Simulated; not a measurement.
## CaSe(001) slab, 2 layers: vibrational entropy S against temperature, fitted and tested on a withheld row

System: CaSe(001) slab, 2 layers, 2 Ca and 2 Se in the cell. Cell as run: a = 4.065, b = 4.065, c = 29.720 Å, angles 90.0, 90.0, 90.0°, 4 atoms. From the study “Lattice dynamics of CaSe(001) slab, 2 layers”.

Method: DFT PBEsol, scalar-relativistic, plane waves, PAW; PAW set soft_1. Settings shared by all rows: cutoff 420 eV, 8×8×1 k-mesh, 4×4×1 q-mesh, fixed occupations, PAW set soft 1. Values taken over the cell's volume include its vacuum. The program's warnings: phonon interpolation lacks quadrupole term and symmetry narrowed by fft grid. Without the field, the optical modes at Γ span 71 to 209 cm⁻¹. In a sheet or slab the interpolated bending branch near Γ is rough, since the rotational sum rule isn't imposed. The starting cell was built on a prototype and not taken from a measurement. These are harmonic frequencies at zero temperature: anharmonic shifts, linewidths and thermal expansion are left out.

Harmonic thermodynamic functions per atom, from the density of states. Interpolated from a 4×4×1 q mesh.

Results; the value marked ? is withheld:

```tsv
temperature (K)	vibrational entropy S (J/mol-atom/K)
0	0.00
100	13.41
200	27.35
300	36.74
400	43.65
500	49.09
600	?
700	57.36
800	60.66
900	63.58
1000	66.19
```

**Question.** Fit the rows given and predict the vibrational entropy S at temperature = 600 K.

**Law.** At high temperature the harmonic entropy is S = 3R [ln(T/θ₀) + 1] + b/T², with kθ₀ the geometric mean of ħω, so S − 3R ln T is a straight line in 1/T² (3R = 24.943 J/(mol K), T in K). Only rows from 300 K up are used. In symbols, S − 3R ln T = c0 + c1 (10⁴/T²), with vibrational entropy S in J/mol-atom/K.

**Fit.** Least squares on 7 rows: the means are 0.0388556 for 10⁴/T² and -105.941 for S − 3R ln T; the sums about the means are Sxx = 0.00819644 and Sxy = 0.0471246. So c1 = Sxy/Sxx = 5.7494 and c0 = -105.941 − c1 × 0.0388556 = -106.164.

```tsv
temperature (K)	10⁴/T²	S − 3R ln T	computed	fit	computed − fit
300	0.11111	-105.5317	36.74	36.747	-0.007
400	0.0625	-105.7975	43.65	43.643	0.007
500	0.04	-105.9235	49.09	49.079	0.011
700	0.020408	-106.0462	57.36	57.360	0.000
800	0.015625	-106.0769	60.66	60.663	-0.003
900	0.012346	-106.0949	63.58	63.582	-0.002
1000	0.01	-106.1129	66.19	66.196	-0.006
```

The intercept is 3R (1 − ln θ₀), so θ₀ = exp(1 − c0/3R) = 192 K, or 133 cm⁻¹.

**Prediction.** At temperature = 600 K, 10⁴/T² = 0.027778, the fit gives S − 3R ln T = -106.0043, so the law predicts 53.557 J/mol-atom/K. The computed value is 53.56 J/mol-atom/K, within one unit of its last digit of the prediction. The row lies between fitted rows, so this is an interpolation.

The run (DFPT phonons, PBEsol, CaSe, 4 atoms, k-mesh 8×8×1, cutoff 420 eV, q-mesh 4×4×1) took 14 min on 4 threads of Arm Neoverse V2, shared host.

[Logs are printed without paths, hosts, clocks, repeated set-up lines and the standing remarks that a program may print on its own settings, such as how far it seeks lower states.]

[Hosts, paths, dates, database ids (printed as entryN), source tags and the programs' standing remarks are cut or masked in the printed files.]
